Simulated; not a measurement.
# Simulated STM of 1T-HfSSe on Mg(0001)

Wanted: filled- and empty-state images of 1T-HfSSe on Mg(0001).

Main program and level: unnamed code; plane-wave DFT, PBE-D3(BJ), built-in PAW, in the first sound run; inputs show where later runs differ.

### 1. The structure

The cell holds 25 atoms: 16 Mg, 3 Se, 3 Hf and 3 S. Its edges and angles: a = 6.409 Å, b = 6.409 Å, c = 31.182 Å, α = 90.0°, β = 90.0°, γ = 120.0°. Vacuum lies along c.

### 2. Relaxation

The structure is relaxed first, because levels and dipoles at a surface follow the positions of the outer atoms.

The input, input.yaml:

```yaml
crystal:
  lattice:
    - [6.408587988, 0.0, 0.0]
    - [-3.204293994, 5.55, 0.0]
    - [0.0, 0.0, 31.1816815752]
  atoms:
    - { symbol: Mg, position: [0.16666667, 0.33333333, 0.2725959464] }
    - { symbol: Mg, position: [0.16666667, 0.83333333, 0.2725959464] }
    - { symbol: Mg, position: [0.66666667, 0.33333333, 0.2725959464] }
    - { symbol: Mg, position: [0.66666667, 0.83333333, 0.2725959464] }
    - { symbol: Mg, position: [0.0, 0.0, 0.356187333] }
    - { symbol: Mg, position: [0.0, 0.5, 0.356187333] }
    - { symbol: Mg, position: [0.5, 0.0, 0.356187333] }
    - { symbol: Mg, position: [0.5, 0.5, 0.356187333] }
    - { symbol: Mg, position: [0.16666667, 0.33333333, 0.4397787197] }
    - { symbol: Mg, position: [0.16666667, 0.83333333, 0.4397787197] }
    - { symbol: Mg, position: [0.66666667, 0.33333333, 0.4397787197] }
    - { symbol: Mg, position: [0.66666667, 0.83333333, 0.4397787197] }
    - { symbol: Mg, position: [0.0, 0.0, 0.5233701063] }
    - { symbol: Mg, position: [0.0, 0.5, 0.5233701063] }
    - { symbol: Mg, position: [0.5, 0.0, 0.5233701063] }
    - { symbol: Mg, position: [0.5, 0.5, 0.5233701063] }
    - { symbol: Se, position: [0.5, 0.5, 0.6195804403] }
    - { symbol: Se, position: [0.83333333, 0.16666667, 0.6195804403] }
    - { symbol: Se, position: [0.16666667, 0.83333334, 0.6195804403] }
    - { symbol: Hf, position: [0.5, 0.16666667, 0.6773840174] }
    - { symbol: Hf, position: [0.83333333, 0.83333334, 0.6773840174] }
    - { symbol: Hf, position: [0.16666667, 0.5, 0.6773840174] }
    - { symbol: S, position: [0.5, 0.83333334, 0.7274040536] }
    - { symbol: S, position: [0.83333333, 0.5, 0.7274040536] }
    - { symbol: S, position: [0.16666667, 0.16666667, 0.7274040536] }
kpoints:
  mp_grid: { grid: [5, 5, 1] }
hamiltonian:
  xc: pbe
  dispersion: d3bj
scf:
  occupations: { method: fermi_dirac, width: 0.1 }
  convergence: { dr2_threshold: 1.0e-08 }
efield:
  axis: 3
  dipole_correction: true
  ramp_position: 0.97
  ramp_width: 0.06
relax:
  f_tol: 0.015
  max_steps: 90
  constraints: [{ sites: [0, 1, 2, 3, 4, 5, 6, 7] }]
output:
  write_potential: true
  write_density: true
  volumetric_format: npy
```

Started as:

```sh
dft run input.yaml --threads 8 --pin off --max-ram 12288MiB --backend cpu --events-out ev --progress --plain --runs-dir out
```

Numbers of over 12 decimals in the logs are rounded to 6 here.

Output:

```text
Engine: dft, x86_64-unknown-linux-gnu
Pseudopotentials: kind: paw
Pseudopotential: Mg, paw, valence charge 10, recommended cutoff 420 eV (normal), Mg.paw
Pseudopotential: Se, paw, valence charge 16, recommended cutoff 420 eV (normal), Se.paw
Pseudopotential: Hf, paw, valence charge 26, recommended cutoff 420 eV (normal), Hf.paw
Pseudopotential: S, paw, valence charge 6, recommended cutoff 420 eV (normal), S.paw
Functional definition: PBE
  parameter kappa = 0.804
  parameter beta = 0.066725
  exchange = pbe_x(kappa = kappa, mu = beta*pi^2/3)
  correlation = pbe_c(beta = beta)
Crystal: 25 atoms, lattice volume = 1109.060 Å³
Basis set: ecut = 420 eV, 21717 PW (Γ), exchange–correlation on 90×90×432 points (8 copies of the dense FFT grid, shifted against one another)
Bands: 183, of which v1, the nominal top of the filled ones, is band 152 counted from 1 (151 counted from 0)
Symmetry: 3 space group operations
Space group: P3 (ITA 143), of the structure as read, at distance tolerance 1.0e-4 Å
k-points: 5 of 25 (time reversal used)
Non-local potential: Mg, projectors of the file, l = 0: 3, l = 1: 2, l = 2: 1
Non-local potential: Se, projectors of the file, l = 0: 2, l = 1: 2, l = 2: 3, l = 3: 1
Non-local potential: Hf, projectors of the file, l = 0: 3, l = 1: 2, l = 2: 2, l = 3: 3
Non-local potential: S, projectors of the file, l = 0: 2, l = 1: 2, l = 2: 2
PAW form: soft (Blöchl's): semilocal exchange-correlation on the pseudo side does not see the compensation charge
PAW one-centre angular grid: Mg, 110 points (default); XC on 64 Gauss nodes
PAW one-centre angular grid: Se, 590 points (default); XC on 64 Gauss nodes
PAW one-centre angular grid: Hf, 590 points (default); XC on 64 Gauss nodes
PAW one-centre angular grid: S, 110 points (default); XC on 64 Gauss nodes
Initial density: superposition of atomic densities (neutral atoms: chi_scale 0, normalization atom), corrected by the library's trained network
Initial wavefunctions: pseudopotential atomic-orbital guess
Functional: x = pbe(κ = 0.804, μ = 0.219515), c = pbe(β = 0.066725)
SCF iter   1: F=—  HF=-97075.694276 eV  |F-HF|=—  |Δ(HF+E_count)|=         —  Δρ=2.32e-3  dr2=5.05e0  ethr=1.77e-3  p=-0.392 e·Å  D=-6.40e-2 V/Å  ΔV_dip=2.00 eV  dr2_dipole=4.02e0  V_vac-E_F(+/−)=5.57/3.57 eV  ⟨swp⟩=11.8  Hψ=4495  notcnv=0  defer=8
efield: sawtooth ramp at fractional position 0.9700 (set: `efield.ramp_position`, or a place that a band, a saddle search or an elastic batch's reference lends), width 0.0600; the density the first Hamiltonian is built on has a dipole p = -0.392 e·Å; the dipole correction subtracts the counter field D = -6.40e-2 V/Å, which shifts the + side's vacuum level by +2.00 eV against the − side's; the planar-averaged density in the ramp window peaks in size at 3.1e-5 e/Å³
preconditioner: auto → LDOS  [metal: Δε(μ)=0.090 eV  Ē_g=9.552 eV  σ=0.100 eV  W_gap=0.22  n_scr=188 (ndim 8)  ℏωp=12.3 eV  f_vac=0.438  D(μ)=9.08/eV (n_scr^D=42)  β→1.0]
SCF iter   2: F=—  HF=-97075.575729 eV  |F-HF|=—  |Δ(HF+E_count)|=   1.19e-1  Δρ=1.25e-3  dr2=7.11e-1  ethr=1.66e-3  p=-0.281 e·Å  D=-4.59e-2 V/Å  ΔV_dip=1.43 eV  dr2_dipole=4.37e-1  V_vac-E_F(+/−)=5.26/3.83 eV  ⟨swp⟩=1.0  Hψ=1055  notcnv=0  defer=13
SCF iter   3: F=—  HF=-97075.552145 eV  |F-HF|=—  |Δ(HF+E_count)|=   2.36e-2  Δρ=3.84e-4  dr2=1.55e-2  ethr=2.34e-4  p=-0.297 e·Å  D=-4.85e-2 V/Å  ΔV_dip=1.51 eV  dr2_dipole=5.29e-3  V_vac-E_F(+/−)=5.28/3.77 eV  ⟨swp⟩=2.0  Hψ=1158  notcnv=0  defer=23
SCF iter   4: F=—  HF=-97075.550487 eV  |F-HF|=—  |Δ(HF+E_count)|=   1.66e-3  Δρ=1.02e-4  dr2=2.40e-4  ethr=5.09e-6  p=-0.298 e·Å  D=-4.86e-2 V/Å  ΔV_dip=1.52 eV  dr2_dipole=3.36e-5  V_vac-E_F(+/−)=5.29/3.78 eV  ⟨swp⟩=2.0  Hψ=1147  notcnv=0  defer=23
SCF iter   5: F=—  HF=-97075.550486 eV  |F-HF|=—  |Δ(HF+E_count)|=   8.40e-7  Δρ=3.93e-5  dr2=9.60e-5  ethr=7.88e-8  p=-0.296 e·Å  D=-4.83e-2 V/Å  ΔV_dip=1.51 eV  dr2_dipole=5.63e-5  V_vac-E_F(+/−)=5.28/3.78 eV  ⟨swp⟩=2.8  Hψ=1673  notcnv=0  defer=23
SCF iter   6: F=—  HF=-97075.550633 eV  |F-HF|=—  |Δ(HF+E_count)|=   1.46e-4  Δρ=1.54e-5  dr2=8.12e-6  ethr=3.16e-8  p=-0.296 e·Å  D=-4.84e-2 V/Å  ΔV_dip=1.51 eV  dr2_dipole=2.60e-6  V_vac-E_F(+/−)=5.28/3.78 eV  ⟨swp⟩=2.0  Hψ=1585  notcnv=0  defer=23
SCF iter   7: F=—  HF=-97075.550668 eV  |F-HF|=—  |Δ(HF+E_count)|=   3.59e-5  Δρ=3.95e-6  dr2=1.94e-7  ethr=2.67e-9  p=-0.297 e·Å  D=-4.84e-2 V/Å  ΔV_dip=1.51 eV  dr2_dipole=3.12e-9  V_vac-E_F(+/−)=5.29/3.78 eV  ⟨swp⟩=2.0  Hψ=1604  notcnv=0  defer=21
SCF iter   8: F=—  HF=-97075.550669 eV  |F-HF|=—  |Δ(HF+E_count)|=   2.34e-7  Δρ=1.34e-6  dr2=3.10e-8  ethr=6.38e-11  p=-0.297 e·Å  D=-4.84e-2 V/Å  ΔV_dip=1.51 eV  dr2_dipole=5.15e-9  V_vac-E_F(+/−)=5.29/3.78 eV  ⟨swp⟩=2.4  Hψ=1579  notcnv=0  defer=21
SCF iter   9: F=-97075.550669 eV  HF=-97075.550669 eV  |F-HF|=8.50e-9  |Δ(HF+E_count)|=   3.39e-8  Δρ=3.68e-7  dr2=2.06e-9  ethr=3.29e-12  p=-0.297 e·Å  D=-4.84e-2 V/Å  ΔV_dip=1.51 eV  dr2_dipole=4.40e-10  V_vac-E_F(+/−)=5.29/3.78 eV  ⟨swp⟩=9.0  Hψ=5929  notcnv=0
SCF 1 converged in 9 iterations: F = -97075.550669 eV  dr2 = 2.06e-9
  greatest PAW one-centre occupation: 1.000 electrons in one spin orbital (limit 2), on the Mg atom at site 9 (counted from 0), in its partial waves of l = 0
relax step   1: F+E_penalty+E_count = -97075.55066875 eV  Δ(F+E_penalty+E_count) = +0.000e0 eV  max|allowed force component| = 1.776e0 eV/Å  Δτ_max = 0.0000 Å  (9 SCF iters, accepted)
Initial density: handed on by an earlier stage of this run
Initial wavefunctions: those handed on with the density
iter 1 solved again at ethr=2.02e-4 eV; its pass at ethr=3.10e-3 eV (dr2=6.15e-1 eV) is discarded
SCF iter   1: F=—  HF=-97076.441981 eV  |F-HF|=—  |Δ(HF+E_count)|=         —  Δρ=3.95e-3  dr2=6.45e-1  ethr=2.02e-4  p=-0.297 e·Å  D=-4.84e-2 V/Å  ΔV_dip=1.51 eV  dr2_dipole=6.13e-2  V_vac-E_F(+/−)=5.27/3.76 eV  ⟨swp⟩=1.8  Hψ=2866  notcnv=0  defer=13
efield: sawtooth ramp at fractional position 0.9700 (set: `efield.ramp_position`, or a place that a band, a saddle search or an elastic batch's reference lends), width 0.0600; the density the first Hamiltonian is built on has a dipole p = -0.297 e·Å; the dipole correction subtracts the counter field D = -4.84e-2 V/Å, which shifts the + side's vacuum level by +1.51 eV against the − side's; the planar-averaged density in the ramp window peaks in size at 4.1e-6 e/Å³
preconditioner: auto → LDOS  [metal: Δε(μ)=0.079 eV  Ē_g=9.799 eV  σ=0.100 eV  W_gap=0.19  n_scr=188 (ndim 8)  ℏωp=12.3 eV  f_vac=0.444  D(μ)=9.36/eV (n_scr^D=42)  β→1.0]
[...]
preconditioner: auto → LDOS  [metal: Δε(μ)=0.053 eV  Ē_g=9.955 eV  σ=0.100 eV  W_gap=0.13  n_scr=188 (ndim 8)  ℏωp=12.3 eV  f_vac=0.472  D(μ)=13.02/eV (n_scr^D=68)  β→1.0]
SCF iter   2: F=—  HF=-97076.770332 eV  |F-HF|=—  |Δ(HF+E_count)|=   2.63e-4  Δρ=1.98e-4  dr2=6.08e-4  ethr=7.90e-7  p=-0.238 e·Å  D=-3.89e-2 V/Å  ΔV_dip=1.21 eV  dr2_dipole=4.70e-5  V_vac-E_F(+/−)=4.82/3.61 eV  ⟨swp⟩=2.0  Hψ=1739  notcnv=0  defer=19
SCF iter   3: F=—  HF=-97076.770250 eV  |F-HF|=—  |Δ(HF+E_count)|=   8.18e-5  Δρ=6.72e-5  dr2=7.91e-5  ethr=2.00e-7  p=-0.237 e·Å  D=-3.87e-2 V/Å  ΔV_dip=1.21 eV  dr2_dipole=9.23e-8  V_vac-E_F(+/−)=4.82/3.61 eV  ⟨swp⟩=2.0  Hψ=1588  notcnv=0  defer=19
SCF iter   4: F=—  HF=-97076.770171 eV  |F-HF|=—  |Δ(HF+E_count)|=   7.91e-5  Δρ=1.47e-5  dr2=5.73e-6  ethr=2.60e-8  p=-0.237 e·Å  D=-3.87e-2 V/Å  ΔV_dip=1.21 eV  dr2_dipole=8.90e-8  V_vac-E_F(+/−)=4.82/3.61 eV  ⟨swp⟩=2.0  Hψ=1263  notcnv=0  defer=19
SCF iter   5: F=—  HF=-97076.770200 eV  |F-HF|=—  |Δ(HF+E_count)|=   2.89e-5  Δρ=6.17e-6  dr2=5.50e-7  ethr=1.88e-9  p=-0.237 e·Å  D=-3.87e-2 V/Å  ΔV_dip=1.21 eV  dr2_dipole=1.25e-9  V_vac-E_F(+/−)=4.82/3.61 eV  ⟨swp⟩=2.2  Hψ=1280  notcnv=0  defer=19
SCF iter   6: F=—  HF=-97076.770200 eV  |F-HF|=—  |Δ(HF+E_count)|=   1.13e-7  Δρ=2.46e-6  dr2=3.39e-7  ethr=1.81e-10  p=-0.237 e·Å  D=-3.87e-2 V/Å  ΔV_dip=1.21 eV  dr2_dipole=1.24e-7  V_vac-E_F(+/−)=4.82/3.61 eV  ⟨swp⟩=2.6  Hψ=1645  notcnv=0  defer=19
SCF iter   7: F=—  HF=-97076.770200 eV  |F-HF|=—  |Δ(HF+E_count)|=   1.00e-8  Δρ=1.23e-6  dr2=8.48e-8  ethr=1.12e-10  p=-0.237 e·Å  D=-3.87e-2 V/Å  ΔV_dip=1.21 eV  dr2_dipole=2.68e-8  V_vac-E_F(+/−)=4.82/3.61 eV  ⟨swp⟩=2.0  Hψ=1128  notcnv=0  defer=19
SCF iter   8: F=-97076.770200 eV  HF=-97076.770200 eV  |F-HF|=4.96e-9  |Δ(HF+E_count)|=   1.44e-8  Δρ=3.04e-7  dr2=5.29e-9  ethr=3.29e-12  p=-0.237 e·Å  D=-3.87e-2 V/Å  ΔV_dip=1.21 eV  dr2_dipole=2.47e-9  V_vac-E_F(+/−)=4.82/3.61 eV  ⟨swp⟩=7.0  Hψ=5710  notcnv=0
SCF 9 converged in 8 iterations: F = -97076.770200 eV  dr2 = 5.29e-9
relax step   9: F+E_penalty+E_count = -97076.77020034 eV  Δ(F+E_penalty+E_count) = -1.420e-3 eV  max|allowed force component| = 5.265e-3 eV/Å  Δτ_max = 0.0142 Å  (8 SCF iters, accepted)
NSCF: frozen V_eff on 5 k-points
the band table was solved once a step of the walk had ended and its energy, with any forces and stress, was formed, with the checks that follow a solve (3757 applications of the Hamiltonian). They found nothing against the state; the energy, forces and stress were not computed again (output.eigenvalues in the input reference)
SCF converged after 8 iterations
Free energy (F): -97076.770200 eV
Harris-Foulkes:  -97076.770200 eV  (|F-HF|=4.96e-9)
Internal energy: -97076.352159 eV  (E = F + TS)
E sigma→0 (E₀):  -97076.561180 eV
Entropy (-TS):   -0.418042 eV (-16.722 meV/atom)
Fermi energy:    2.070854 eV
Dipole field:    D = -0.038685 V/Å  (p = -0.237104 e·Å, saw-weighted, corrected)
Work function:   Φ+ = 4.8192 eV   Φ− = 3.6130 eV
Levels:          The Fermi level and band energies are counted from a zero that moves with the ramp; work functions are not
--- Per-component energies (eV) ---
  E_band       = -9283.291549
  E_kinetic    = 3138.899976
  E_local      = -395881.503692  (includes V_loc(G=0)·N_el)
  E_nonlocal   = -3903.733525
  E_hartree    = 192416.998506
  E_xc         = -1957.411744
  E_vxc        = -1940.423618  (∫ρ·V_xc dr)
  E_paw        = -32995.069414  (= ΣΔE_a)
  E_vpaw       = 4465.810221  (= ΣTr[D̂ρ^β])
  E_aug_tail   = -0.001808  (compensation charges beyond the density's cutoff)
  E_efield     = 0.004586  (sawtooth field / dipole correction)
  E_vefield    = 3.651803  (∫n·V_field dr)
  E_ewald      = 142112.356561
  E_disp       = -6.891605  (pairwise vdW)
  E_smearing   = -0.418042  (= −TS)
  E_closure    = -0.000000  (closes the sum)
  Σ components = -97076.770200   (vs F -97076.770200, Δ=0.00e0)
--- Forces (eV/Å), atoms counted from 1 ---
  atom   1  Mg     0.00151231     0.00018684     0.03221736
  atom   2  Mg     0.00000000     0.00000000     0.05054031
  atom   3  Mg    -0.00091796     0.00121627     0.03221736
  atom   4  Mg    -0.00059434    -0.00140311     0.03221736
  atom   5  Mg     0.02282676    -0.01285944    -0.03738009
  atom   6  Mg    -0.00027677     0.02619828    -0.03738009
  atom   7  Mg    -0.02254999    -0.01333883    -0.03738009
  atom   8  Mg    -0.00000000    -0.00000000    -0.04856177
  atom   9  Mg     0.00096837     0.00048322     0.00001714
  atom  10  Mg    -0.00000000     0.00000000     0.00040132
  atom  11  Mg    -0.00090267     0.00059702     0.00001714
  atom  12  Mg    -0.00006570    -0.00108025     0.00001714
  atom  13  Mg     0.00075232     0.00075488     0.00209740
  atom  14  Mg    -0.00102990     0.00027409     0.00209740
  atom  15  Mg     0.00027759    -0.00102897     0.00209740
  atom  16  Mg     0.00000000    -0.00000000     0.00174349
  atom  17  Se    -0.00000000     0.00000000     0.00321595
  atom  18  Se    -0.00000000    -0.00000000     0.00526543
  atom  19  Se     0.00000000     0.00000000     0.00453983
  atom  20  Hf     0.00044266    -0.00070125    -0.00259491
  atom  21  Hf     0.00038597     0.00073398    -0.00259491
  atom  22  Hf    -0.00082863    -0.00003273    -0.00259491
  atom  23  S      0.00010371    -0.00063962    -0.00007425
  atom  24  S     -0.00060578     0.00023000    -0.00007425
  atom  25  S      0.00050207     0.00040962    -0.00007425
  max |Σ_I F_I| component: 7.47e-6 eV/Å
--- Band table (eV; the first three rows and the last of 5) ---
  k-point 0: bands = [... 148 lower, 0.8859, 0.8859, 0.8934, 1.0662, 2.0500, 2.1643, 2.1643, 2.3219, ... 27 higher]
  k-point 1: bands = [... 148 lower, 1.1672, 1.3363, 1.4737, 1.8856, 2.1273, 2.1631, 2.1955, 2.5888, ... 27 higher]
  k-point 2: bands = [... 148 lower, 1.2662, 1.3187, 1.9158, 2.2823, 2.3703, 2.4749, 2.5310, 2.8897, ... 27 higher]
  k-point 4: bands = [... 148 lower, 1.2500, 1.6716, 1.9743, 2.1010, 2.1139, 2.2196, 2.2380, 2.4031, ... 27 higher]
--- Relaxed structure (9 steps of the walk, 9 accepted, 0 SCFs on fresh bases) ---
  F+E_penalty+E_count = -97076.77020034 eV   max|allowed force component| = 5.265e-3 eV/Å
  atoms:
    - { symbol: Mg, position: [0.166667, 0.333333, 0.2725959464] }
    - { symbol: Mg, position: [0.166667, 0.833333, 0.2725959464] }
    - { symbol: Mg, position: [0.666667, 0.333333, 0.2725959464] }
    - { symbol: Mg, position: [0.666667, 0.833333, 0.2725959464] }
    - { symbol: Mg, position: [-1.2582527813699066e-17, -6.217248938521263e-17, 0.356187] }
    - { symbol: Mg, position: [0.0, 0.500000, 0.356187] }
    - { symbol: Mg, position: [0.500000, -6.217248938521263e-17, 0.356187] }
    - { symbol: Mg, position: [0.500000, 0.500000, 0.356187] }
    - { symbol: Mg, position: [0.161761, 0.330579, 0.438062] }
    - { symbol: Mg, position: [0.166667, 0.833333, 0.438780] }
    - { symbol: Mg, position: [0.669421, 0.331182, 0.438062] }
    - { symbol: Mg, position: [0.668818, 0.838239, 0.438062] }
    - { symbol: Mg, position: [-0.00242036, -0.00147315, 0.520252] }
    - { symbol: Mg, position: [0.00147315, 0.499053, 0.520252] }
    - { symbol: Mg, position: [0.500947, 0.00242036, 0.520252] }
    - { symbol: Mg, position: [0.500000, 0.500000, 0.512836] }
    - { symbol: Se, position: [0.500000, 0.500000, 0.596214] }
    - { symbol: Se, position: [0.833333, 0.166667, 0.593028] }
    - { symbol: Se, position: [0.166667, 0.833333, 0.592949] }
    - { symbol: Hf, position: [0.499785, 0.166729, 0.648975] }
    - { symbol: Hf, position: [0.833271, 0.833057, 0.648975] }
    - { symbol: Hf, position: [0.166943, 0.500215, 0.648975] }
    - { symbol: S, position: [0.500284, 0.832857, 0.692650] }
    - { symbol: S, position: [0.832574, 0.499716, 0.692650] }
    - { symbol: S, position: [0.167143, 0.167426, 0.692650] }
```

The job ended after 2.2 min (8 threads of Intel Xeon Platinum 8175M at 2.50GHz (Skylake/Cascade Lake), shared host; peak memory 4.7 GiB).

Relaxation path:

```csv
step,energy less that of the first step (eV),largest force component (eV/Å)
1,0.0000,1.7756
2,-0.7558,0.3507
3,-0.9519,0.2317
4,-1.0550,0.2374
5,-1.1369,0.2244
6,-1.1935,0.0871
7,-1.2146,0.2220
8,-1.2181,0.1549
9,-1.2195,0.0053
```

Forces are held to the 3 operations that the run works with; a distortion that breaks them can't arise in this run.

The atoms that moved most (Å):

| atom | dx | dy | dz | length |
| --- | --- | --- | --- | --- |
| S23 | 0.003 | -0.003 | -1.084 | 1.084 |
| S24 | -0.004 | -0.002 | -1.084 | 1.084 |
| S25 | 0.001 | 0.004 | -1.084 | 1.084 |
| Hf21 | 0.000 | -0.002 | -0.886 | 0.886 |
| Hf20 | -0.002 | 0.000 | -0.886 | 0.886 |
| Hf22 | 0.001 | 0.001 | -0.886 | 0.886 |
| Se19 | 0.000 | 0.000 | -0.830 | 0.830 |
| Se18 | 0.000 | 0.000 | -0.828 | 0.828 |

Numbers from this step:

```yaml
energy_at_zero_smearing: -97076.5612 eV
work_function_upper_face: 4.819 eV
work_function_lower_face: 3.613 eV
dipole_along_the_normal: -0.2371 e·Å
step_between_the_vacuum_levels: 1.206 eV
```

The relaxation took 9 steps and lowered the energy by 1.2 eV; the largest force on the free atoms ends at 0.0053 eV/Å.

The work function of the upper face is 4.82 eV.

(Part 1 of 3 ends here.)

[Logs are printed without paths, hosts, clocks, repeated set-up lines and the standing remarks that a program may print on its own settings, such as how far it seeks lower states.]

[Hosts, paths, dates, database ids (printed as entryN), source tags and the programs' standing remarks are cut or masked in the printed files.]
